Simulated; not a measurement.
# Structural relaxation of random alloy of the zinc-blende GaAs-AlAs line, x = 0.125 (64 atoms), part 3 of 3

Wanted: the relaxed structure of random alloy of the zinc-blende GaAs-AlAs line, x = 0.125 (64 atoms) and its electronic structure.

Kohn-Sham DFT, PBE, PAW (set soft_2), plane waves.

The cell: 28 Ga, 32 As and 4 Al. The host structure and its lattice constant were typed by rule, without a check against the phase diagram. Only the Γ point is sampled in the main run, in a cell whose shortest periodic width is 11 Å.

So far. Step 3 (Cell and atoms relaxed): The relaxation changed the energy by -4.93 meV/atom, and atoms moved by 0.031 Å r.m.s., 0.066 Å at most. Step 6 (K-mesh 2×2×2): Forces differ from those of the single point at the relaxed geometry by 3.6 meV/Å r.m.s.; the energy by -90 meV/atom, the pressure by -0.13 GPa and the gap by +0.014 eV. It took 14 min and 9 cycles; the reference's time can't be set against it, since the two runs asked for unlike analyses.

## (7) Functional HSE06

HSE06 mixes in a quarter of exact exchange at short range, which counters self-interaction, at a higher cost.

This step: Kohn-Sham DFT, HSE06, PAW (set soft_2), plane waves.

Input file input.yaml:

```yaml
crystal:
  lattice:
    - [11.49028, -9.0e-05, 0.00023]
    - [-9.0e-05, 11.48732, -0.00015]
    - [0.00023, -0.00015, 11.49232]
  atoms:
    [... the 64 atom lines of step 5 ...]
kpoints:
  mp_grid: { grid: [1, 1, 1] }
hamiltonian:
  xc: hse06
scf:
  occupations: { method: fermi_dirac, width: 0.025 }
output:
  forces: true
  stress: true
  populations: true
  dos:
    method: { smearing: { sigma: 0.08 } }
    de: 0.05
    projected: { site_lists: { Al: [Al], As: [As], Ga: [Ga] } }
  eigenvalues: true
```

Run with:

```sh
> dft run input.yaml --threads 4 --pin off --max-ram 8192MiB --backend cpu --events-out ev --progress --plain --runs-dir out
```

Numbers of over 12 decimals in the logs are rounded to 6 here.

The log of the run:

```text
Warning: output.stress: scf.convergence.dr2_threshold = 1e-7 eV (the SCF's general default) is looser than the 1.6e-9 eV advised for a printed stress (1e-10 eV for each atom of the cell: 64, of which 16 are counted). What an SCF threshold leaves in a stress goes as its square root, and in the free energy as the threshold itself, and one threshold admits the most on a small cell: [...]
Warning: output.stress: scf.exx.energy_threshold = 1e-6 eV is looser than the 1.6e-7 eV advised for a stress under a hybrid functional (1e-8 eV for each atom of the cell: 64, of which 16 are counted). Every SCF of the exchange loop can meet its threshold on dr2 while the loop round them stops early: [...]
exact exchange: scf.exx.singularity resolves to wigner_seitz, which cuts the screened interaction at the faces of the exchange supercell's Wigner-Seitz cell, so that each pair interacts once, at the shortest of its separations (the periodic images that this leaves out come, [...]
[...]
Crystal: 64 atoms, lattice volume = 1516.900 Å³
Basis set: ecut = 420 eV, 29423 PW (Γ), exchange–correlation on 160×160×160 points (8 copies of the dense FFT grid, shifted against one another)
Bands: 514, of which v1, the nominal top of the filled ones, is band 428 counted from 1 (427 counted from 0)
Symmetry: 1 space group operations
[...]
k-points: 1
[...]
SCF iter   1: F=—  HF=-263488.581778 eV  |F-HF|=—  |Δ(HF+E_count)|=         —  Δρ=1.79e-3  dr2=2.82e-2  ethr=1.77e-3  ⟨swp⟩=7.0  Hψ=1959  notcnv=0
[...]
SCF iter   6: F=-263488.591108 eV  HF=-263488.591110 eV  |F-HF|=2.07e-6  |Δ(HF+E_count)|=   1.71e-6  Δρ=2.41e-5  dr2=1.02e-5  ethr=1.25e-9  ⟨swp⟩=5.0  Hψ=2485  notcnv=0  defer=22
SCF 1 stopped early in 6 iterations: F = -263488.591108 eV  dr2 = 1.02e-5
[...]
Exchange kernel: α = 0.2500, screened, ω = 0.2079 Å⁻¹, Wigner–Seitz truncation, v(0) = 964.6384 eV·Å³, q-mesh 1×1×1, nearest image of the exchange supercell L = 11.49 Å, pair-density grid 50×50×50, without the augmentation charges, whose exchange is taken in its separable form (sized by the pseudopotential files, [...]
Frozen-core exchange: fock
SCF iter   1: F=—  HF=-263545.121194 eV  |F-HF|=—  |Δ(HF+E_count)|=         —  Δρ=1.19e-2  dr2=8.26e-1  ethr=1.19e-8  ⟨swp⟩=16.0  Hψ=3283  notcnv=0
[...]
SCF iter   7: F=—  HF=-263544.825943 eV  |F-HF|=—  |Δ(HF+E_count)|=   6.49e-3  Δρ=2.02e-4  dr2=3.16e-4  ethr=7.43e-9  ⟨swp⟩=5.0  Hψ=1879  notcnv=0
SCF iter   8: F=-263544.825740 eV  HF=-263544.825746 eV  |F-HF|=6.73e-6  |Δ(HF+E_count)|=   1.96e-4  Δρ=2.42e-5  dr2=1.36e-5  ethr=7.43e-9  ⟨swp⟩=4.0  Hψ=1542  notcnv=0
SCF 2 stopped early in 8 iterations: F = -263544.825740 eV  dr2 = 1.36e-5
  Residual-converged pass: ⟨swp⟩=3.0  Hψ=1134  notcnv=0  max |occ|·‖R‖ = 6.0e-6 eV (tolerance 6.7e-6 eV)  dr2=1.36e-5  dr2_onsite=1.83e-6  max |Δocc| = 4.4e-16
[...]
hybrid outer 1: dexx = +3.330e-1 eV, tail = 1.63e-3 eV
[...]
Frozen-core exchange: fock
SCF iter   1: F=—  HF=-263544.827853 eV  |F-HF|=—  |Δ(HF+E_count)|=         —  Δρ=5.91e-5  dr2=7.47e-5  ethr=9.52e-7  ⟨swp⟩=11.0  Hψ=1335  notcnv=0
[...]
SCF iter   7: F=—  HF=-263544.827897 eV  |F-HF|=—  |Δ(HF+E_count)|=   7.97e-8  Δρ=6.34e-7  dr2=2.34e-8  ethr=3.46e-11  ⟨swp⟩=4.0  Hψ=1106  notcnv=0  defer=28
SCF iter   8: F=-263544.827897 eV  HF=-263544.827897 eV  |F-HF|=8.15e-10  |Δ(HF+E_count)|=   3.38e-9  Δρ=2.70e-7  dr2=5.84e-9  ethr=3.78e-12 (applied; sched 2.20e-12)  ⟨swp⟩=4.0  Hψ=1061  notcnv=0  defer=28
SCF 3 converged in 8 iterations: F = -263544.827897 eV  dr2 = 5.84e-9
[...]
hybrid outer 2: dexx = +3.451e-5 eV, tail = 6.53e-7 eV, Δε = 2.53e-3 eV (about 7.55e-5 eV left of the loop's levels), ΔF = 4.99e-3 eV/Å (tail 8.21e-4)
[...]
Frozen-core exchange: fock
SCF iter   1: F=—  HF=-263544.827895 eV  |F-HF|=—  |Δ(HF+E_count)|=         —  Δρ=1.59e-6  dr2=5.21e-8  ethr=3.81e-10  ⟨swp⟩=20.0  Hψ=1725  notcnv=21
[...]
SCF iter   2: F=-263544.827894 eV  HF=-263544.827895 eV  |F-HF|=3.20e-9  |Δ(HF+E_count)|=   7.39e-9  Δρ=5.42e-7  dr2=9.63e-9  ethr=9.63e-12 (applied; sched 4.51e-12)  ⟨swp⟩=3.0  Hψ=1380  notcnv=0
SCF 4 converged in 2 iterations: F = -263544.827894 eV  dr2 = 9.63e-9
[...]
hybrid SCF converged: 3 outer / 18 inner (+6 warm-up), last move |dexx| = 1.98e-8 eV, tail = 2.06e-8 eV
Stability not checked: this state was not tested for a lower state beside it, because the functional holds exact exchange (a hybrid, or Hartree-Fock), whose exchange loop this test does not read (fock_operator; see scf.lower_state_search)
Free energy (F): -263544.827895 eV
Frozen-core exchange: fock
[...]
Internal energy: -263544.827895 eV  (E = F + TS)
E sigma→0 (E₀):  -263544.827895 eV
Fermi energy:    7.588619 eV
[...]
Σ components = -263544.827895   (vs F -263544.827895, Δ=5.82e-11)
--- Forces (eV/Å), atoms counted from 1 ---
  atom   1  Ga     0.00212264     0.00085409     0.00044654
  atom   2  As    -0.00488349    -0.00689622    -0.00228696
  atom   3  Ga    -0.00159676     0.00231890    -0.00012285
  atom   4  As    -0.02262615    -0.02077936     0.02279206
[...]
atom  64  As    -0.00084735     0.00139250    -0.00811327
  max |Σ_I F_I| component: 5.03e-5 eV/Å
--- Stress (GPa, compression-positive) ---
       -2.025790       0.001561      -0.003220
        0.001561      -2.009952       0.001542
       -0.003220       0.001542      -2.043087
  P = ⅓ Tr σ = -2.0263 GPa (-20.263 kbar)
--- Band table (eV) ---
[...]
--- Löwdin populations: 64 sites ---
  site symbol       q [e]
     0     Ga     12.8752
     1     As     15.0823
     2     Ga     12.8729
[...]
63     As     15.0830
  spilling = 0.001580 (of n_electrons = 856.000000)
```

Elapsed: 26 min, on 4 threads of Intel Xeon at 2.50GHz (Skylake/Cascade Lake), shared host; peak memory 5.5 GiB.

The program notes that the exchange threshold is loose for the stress and the SCF threshold is loose for the stress.

Geometry and reference: those of the single point at the relaxed geometry.

Forces differ from those of the single point at the relaxed geometry by 11 meV/Å r.m.s.; the pressure by -2.1 GPa and the gap by +0.92 eV. It took 26 min and 24 cycles; the reference's time can't be set against it, since the two runs asked for unlike analyses.

Read from the output:

```yaml
free_energy: -263544.8279 eV
free_energy_per_atom: -4117.8879 eV/atom
scf_cycles: 24
pressure: -2.026 GPa
r_m_s_force_component: 0.01156 eV/Å
longest_force: 0.0489 eV/Å
fermi_energy: 7.589 eV
spacing_of_highest_filled_and_lowest_empty_level: 1.25 eV
spilling_of_the_projection: 0.00158
```

Löwdin charges by element (they lack the spilled electrons, 0.021 e an atom on average):

```
element  coordination  atoms  mean charge (e)  spread   least     most
     Al           all      4             0.43  7.0e-4   0.429    0.431
     As           all     32           -0.122  0.0479  -0.239  -0.0823
     Ga           all     28            0.127  0.0011   0.125    0.129
```

Charge against the make-up of the first shell:

| Ga neighbours of As | atoms | mean charge (e) |
| --- | --- | --- |
| 2 | 2 | -0.239 |
| 3 | 12 | -0.161 |
| 4 | 18 | -0.083 |

Density of states as counts of states in windows of 1 eV (from the Fermi level), total and the larger projections:

| from (eV) | to (eV) | total | As p | Ga p | Ga s | As s | Ga d |
| --- | --- | --- | --- | --- | --- | --- | --- |
| -18 | -17 | 194.7 | 0.4 | 0.0 | 0.0 | 0.2 | 194.0 |
| -17 | -15 | 0.0 | 0.0 | 0.0 | 0.0 | 0.0 | 0.0 |
| -15 | -14 | 2.0 | 0.0 | 0.0 | 0.7 | 1.2 | 0.0 |
| -14 | -13 | 12.0 | 0.4 | 2.0 | 2.3 | 6.6 | 0.1 |
| -13 | -12 | 32.0 | 0.8 | 5.8 | 4.0 | 19.5 | 0.4 |
| -12 | -11 | 18.0 | 0.0 | 4.1 | 0.0 | 13.0 | 0.3 |
| -11 | -8 | 0.0 | 0.0 | 0.0 | 0.0 | 0.0 | 0.0 |
| -8 | -7 | 26.0 | 11.8 | 1.3 | 11.6 | 0.3 | 0.0 |
| -7 | -6 | 23.8 | 10.6 | 1.9 | 7.3 | 2.4 | 0.1 |
| -6 | -5 | 0.2 | 0.1 | 0.0 | 0.0 | 0.0 | 0.0 |
| -5 | -4 | 34.0 | 19.6 | 6.8 | 3.4 | 2.2 | 0.1 |
| -4 | -3 | 38.0 | 22.6 | 12.4 | 0.6 | 0.2 | 0.1 |
| -3 | -2 | 24.1 | 16.8 | 6.2 | 0.0 | 0.0 | 0.1 |
| -2 | -1 | 39.9 | 29.3 | 9.2 | 0.0 | 0.0 | 0.2 |
| -1 | 0 | 6.0 | 5.1 | 0.7 | 0.0 | 0.0 | 0.0 |
| 0 | 1 | 2.8 | 0.1 | 0.2 | 1.3 | 0.9 | 0.0 |
| 1 | 2 | 19.7 | 3.4 | 5.2 | 4.6 | 3.1 | 0.0 |
| 2 | 3 | 30.9 | 6.9 | 10.6 | 6.7 | 2.5 | 0.0 |
| 3 | 4 | 21.9 | 4.4 | 8.0 | 2.0 | 2.5 | 0.0 |
| 4 | 5 | 38.0 | 11.9 | 13.4 | 3.3 | 0.0 | 0.0 |

Between -26 and -18 eV lie 85 more states.

The stored curve holds about 536 of the 856 electrons; the rest, give or take the few that broadening carries across the Fermi level, lie in deeper levels below its range.

The levels nearest the highest filled one (over half full), pooled over k-points and spins:

```
level less the highest filled one (eV)  occupation
                                 -1.11           2
                                 -1.10           2
                                 -1.10           2
                               -0.0031           2
                                -0.001           2
                                     0           2
                                  1.25           0
                                  1.67           0
                                  1.76           0
                                  1.77           0
                                  1.86           0
                                  2.15           0
```

## (8) Functional r2SCAN (500 eV)

The meta-GGA r2SCAN uses the kinetic energy density as well as the density and its gradient. Besides, the cutoff goes from 420 to 500 eV.

This step: Kohn-Sham DFT, r2SCAN, PAW (set soft_2), plane waves.

Edit input.yaml of step 7 so:

```diff
@@ -10,3 +10,3 @@
 hamiltonian:
-  xc: hse06
+  xc: r2scan
 scf:
```

The log of the run:

```text
[...]
Crystal: 64 atoms, lattice volume = 1516.900 Å³
Basis set: ecut = 500 eV, 38497 PW (Γ), exchange–correlation on 360×360×360 points (64 copies of the dense FFT grid, shifted against one another)
Bands: 514, of which v1, the nominal top of the filled ones, is band 428 counted from 1 (427 counted from 0)
Symmetry: 1 space group operations
[...]
k-points: 1
[...]
SCF iter   1: F=—  HF=-263979.932366 eV  |F-HF|=—  |Δ(HF+E_count)|=         —  Δρ=8.89e-3  dr2=5.69e-1  dr2_τ=1.57e-1  ethr=1.77e-3  ⟨swp⟩=6.0  Hψ=1865  notcnv=0
[...]
SCF iter   8: F=—  HF=-263980.273488 eV  |F-HF|=—  |Δ(HF+E_count)|=   5.28e-7  Δρ=3.74e-6  dr2=6.20e-7  dr2_τ=4.41e-9  ethr=3.30e-10  ⟨swp⟩=2.0  Hψ=850  notcnv=0  defer=81
SCF iter   9: F=-263980.273488 eV  HF=-263980.273488 eV  |F-HF|=2.40e-8  |Δ(HF+E_count)|=   9.99e-8  Δρ=1.78e-6  dr2=6.34e-8  dr2_τ=3.56e-10  ethr=1.17e-11  ⟨swp⟩=9.0  Hψ=2876  notcnv=0
SCF 1 converged in 9 iterations: F = -263980.273488 eV  dr2 = 6.34e-8
[...]
SCF converged after 9 iterations
Free energy (F): -263980.273488 eV
[...]
Internal energy: -263980.273488 eV  (E = F + TS)
E sigma→0 (E₀):  -263980.273488 eV
Entropy (-TS):   -0.000000 eV (-0.000 meV/atom)
Fermi energy:    7.558965 eV
[...]
Σ components = -263980.273488   (vs F -263980.273488, Δ=0.00e0)
--- Forces (eV/Å), atoms counted from 1 ---
  atom   1  Ga     0.00260850    -0.00006471     0.00186061
  atom   2  As    -0.00238083    -0.00240964    -0.00154960
  atom   3  Ga    -0.00216760    -0.00511426     0.00147569
  atom   4  As    -0.03162838    -0.03115349     0.03033917
[...]
atom  64  As    -0.00027830     0.00112030    -0.00324343
  max |Σ_I F_I| component: 2.15e-5 eV/Å
--- Stress (GPa, compression-positive) ---
       -2.546813       0.002229      -0.001950
        0.002229      -2.532517       0.001463
       -0.001950       0.001463      -2.562169
  P = ⅓ Tr σ = -2.5472 GPa (-25.472 kbar)
--- Band table (eV) ---
[...]
--- Löwdin populations: 64 sites ---
  site symbol       q [e]
     0     Ga     12.8776
     1     As     15.0788
     2     Ga     12.8751
[...]
63     As     15.0795
  spilling = 0.001624 (of n_electrons = 856.000000)
```

Wall time 2.9 min (4 threads); peak memory 4.8 GiB.

Geometry and reference: those of the single point at the relaxed geometry.

Forces differ from those of the single point at the relaxed geometry by 15 meV/Å r.m.s.; the pressure by -2.6 GPa and the gap by +0.49 eV. It took 2.9 min and 9 cycles; the reference's time can't be set against it, since the two runs asked for unlike analyses.

## (9) Functional PBEsol

PBEsol restores the gradient expansion of exchange for slowly varying densities and usually gives shorter bonds in solids than PBE.

This step: Kohn-Sham DFT, PBEsol, PAW (set soft_2), plane waves.

Edit input.yaml of step 8 so:

```diff
@@ -10,3 +10,3 @@
 hamiltonian:
-  xc: r2scan
+  xc: pbesol
 scf:
```

The log of the run:

```text
[...]
Crystal: 64 atoms, lattice volume = 1516.900 Å³
Basis set: ecut = 420 eV, 29423 PW (Γ), exchange–correlation on 160×160×160 points (8 copies of the dense FFT grid, shifted against one another)
Bands: 514, of which v1, the nominal top of the filled ones, is band 428 counted from 1 (427 counted from 0)
Symmetry: 1 space group operations
[...]
k-points: 1
[...]
SCF iter   1: F=—  HF=-260939.037684 eV  |F-HF|=—  |Δ(HF+E_count)|=         —  Δρ=1.22e-3  dr2=4.30e-2  ethr=1.77e-3  ⟨swp⟩=6.0  Hψ=1844  notcnv=0  defer=1
[...]
SCF iter   7: F=—  HF=-260938.978344 eV  |F-HF|=—  |Δ(HF+E_count)|=   3.71e-6  Δρ=4.91e-6  dr2=4.07e-7  ethr=3.06e-10  ⟨swp⟩=2.0  Hψ=868  notcnv=0  defer=75
SCF iter   8: F=-260938.978344 eV  HF=-260938.978344 eV  |F-HF|=1.25e-8  |Δ(HF+E_count)|=   2.93e-7  Δρ=1.97e-6  dr2=3.37e-8  ethr=1.17e-11  ⟨swp⟩=12.0  Hψ=2888  notcnv=0
SCF 1 converged in 8 iterations: F = -260938.978344 eV  dr2 = 3.37e-8
[...]
SCF converged after 8 iterations
Free energy (F): -260938.978344 eV
[...]
Internal energy: -260938.972194 eV  (E = F + TS)
E sigma→0 (E₀):  -260938.975269 eV
Entropy (-TS):   -0.006151 eV (-0.096 meV/atom)
Fermi energy:    7.404474 eV
[...]
Σ components = -260938.978344   (vs F -260938.978344, Δ=0.00e0)
--- Forces (eV/Å), atoms counted from 1 ---
  atom   1  Ga     0.00235711    -0.00039429     0.00175315
  atom   2  As     0.00087468     0.00238651     0.00025695
  atom   3  Ga    -0.00194245    -0.00195865     0.00124857
  atom   4  As    -0.04583095    -0.04455247     0.04037810
[...]
atom  64  As     0.00082625     0.00168486     0.00275542
  max |Σ_I F_I| component: 4.67e-6 eV/Å
--- Stress (GPa, compression-positive) ---
       -2.664884       0.004369       0.002965
        0.004369      -2.652242       0.001056
        0.002965       0.001056      -2.678996
  P = ⅓ Tr σ = -2.6654 GPa (-26.654 kbar)
--- Band table (eV) ---
[...]
--- Löwdin populations: 64 sites ---
  site symbol       q [e]
     0     Ga     12.9300
     1     As     15.0313
     2     Ga     12.9274
[...]
63     As     15.0318
  spilling = 0.001447 (of n_electrons = 856.000000)
```

Wall time 76 s (4 threads); peak memory 2.3 GiB; 3 min of CPU time.

Geometry and reference: those of the single point at the relaxed geometry.

Forces differ from those of the single point at the relaxed geometry by 21 meV/Å r.m.s.; the pressure by -2.7 GPa and the gap by -0.075 eV.

## (10) All settings compared

Differences are against the single point at the relaxed geometry (Kohn-Sham DFT, PBE, PAW (set soft_2), plane waves), whose r.m.s. force component is 0.00211 eV/Å. Energies are set beside the reference only for runs with its functional, potentials and electron count. Times are for 4 threads of Intel Xeon at 2.50GHz (Skylake/Cascade Lake), shared host. The reference's time includes grids, which some other runs skip.

| run | Δ force, r.m.s. (meV/Å) | Δ energy (meV/atom) | Δ pressure (GPa) | Δ gap (eV) | cycles | time | host memory (GiB) |
| --- | --- | --- | --- | --- | --- | --- | --- |
| reference | - | - | - | - | 9 | 1.9 min | 2.3 |
| k-mesh 2×2×2 | 3.63 | -89.5 | -0.129 | 0.0143 | 9 | 14 min | 6.0 |
| functional HSE06 | 11.3 | - | -2.06 | 0.920 | 24 | 26 min | 5.5 |
| functional r2SCAN (500 eV) | 15.4 | - | -2.58 | 0.487 | 9 | 2.9 min | 4.8 |
| functional PBEsol | 21.0 | - | -2.70 | -0.0746 | 8 | 76 s | 2.3 |

## (11) Summary of results

```yaml
energy_change_in_the_relaxation: -4.934 meV/atom
r_m_s_displacement: 0.031 Å
largest_displacement: 0.066 Å
free_energy_per_atom: -4117.0088 eV/atom
density: 4.88 g/cm³
pressure: 0.03303 GPa
r_m_s_force_component: 0.00211 eV/Å
spacing_of_highest_filled_and_lowest_empty_level: 0.3307 eV
wall_time_of_the_7_dft_runs: 52 min
```

What this shows: Relaxation lowers the energy by 4.93 meV/atom and moves atoms by 0.031 Å r.m.s.; the r.m.s. force component goes from 0.21 to 0.0021 eV/Å. Displacements are taken in the final cell, so they leave out its strain. By the final cutoffs no bond was broken or made. The cell shrank by 0.1 % in volume. First to last step the energy falls by 0.316 eV, across changes of basis; the largest move, 0.07 Å, is that of As42. The As-Al bonds change most in mean length: from 2.490 Å (spread 0.022) to 2.481 Å (spread 0.001). Counting bonds as in the table, all Al atoms have 4, all As atoms have 4 and all Ga atoms have 4 bonded neighbours. Between filled and empty levels lie 0.331 eV (at Γ alone); a semilocal functional tends to put such gaps too low.

Among the changes of functional, dispersion, potentials or spin set against this reference, functional PBEsol moves the forces most, by 21 meV/Å r.m.s. The gap changes by +0.92 eV with HSE06.

[Logs are printed without paths, hosts, clocks, repeated set-up lines and the standing remarks that a program may print on its own settings, such as how far it seeks lower states.]

[Hosts, paths, dates, database ids (printed as entryN), source tags and the programs' standing remarks are cut or masked in the printed files.]
